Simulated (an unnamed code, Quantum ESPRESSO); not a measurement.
# 1T-BiTeI, 1 layer: the dipole at a withheld member of a series

**Set-up.** Quantum ESPRESSO 7.5, PBE, PseudoDojo fully relativistic norm-conserving. Cell and atoms are relaxed without a field with a D3(BJ) correction and then held. Sawtooth field with dipole correction, 17 Å of vacuum in the starting cell, Fermi-Dirac smearing of 0.002 Ry; bands along a path at each field. Spin-orbit coupling with fully relativistic files. The series steps the field along the normal.

```tsv
field along the normal	dipole (e Å)
0 V/Å	0.041
0.1 V/Å	0.096
0.3 V/Å	0.206
0.4 V/Å	0.262
```

**Question.** What is the dipole at 0.2 V/Å?

By hand: The rows at 0.1 V/Å and 0.3 V/Å give a slope of (0.206 − (0.096))/(0.3 − (0.1)) = 0.55, so a straight line gives 0.151 e Å. A parabola through these and the row at 0 V/Å gives 0.151 e Å.

What the calculation gave: 0.151 e Å. The line misses by 0.000 and the parabola by 0.000 e Å. Both misses are under 5 % of the step from the nearer row.

**Limits.** Ions are held; semilocal gaps are too small; in strong fields empty levels can belong to the vacuum; one stacking. Members without a usable value, or on the other side of zero field or charge, are not listed.

Wall times in the study that this comes from, which may hold more runs than are used here (BiTeI, 3 atoms), all on 4 MPI ranks of Arm Neoverse V1, shared host:

| program | run | level | k-mesh | cutoff | runs | wall time |
| --- | --- | --- | --- | --- | --- | --- |
| Quantum ESPRESSO's pw.x | SCF | PBE, spin-orbit | 6×6×1 | 68 Ry | 7 | 3.9 to 5.2 min each |
| Quantum ESPRESSO's pp.x | post-processing | PBE | – | – | 7 | 1.1 s each |
| Quantum ESPRESSO's pw.x | bands at fixed density | PBE, spin-orbit | – | 68 Ry | 7 | 3.7 to 3.8 min each |

Each time is that of one step. Some steps read the files of earlier runs, which need not all be listed here.

[Logs are printed without paths, hosts, clocks, repeated set-up lines and the standing remarks that a program may print on its own settings, such as how far it seeks lower states.]
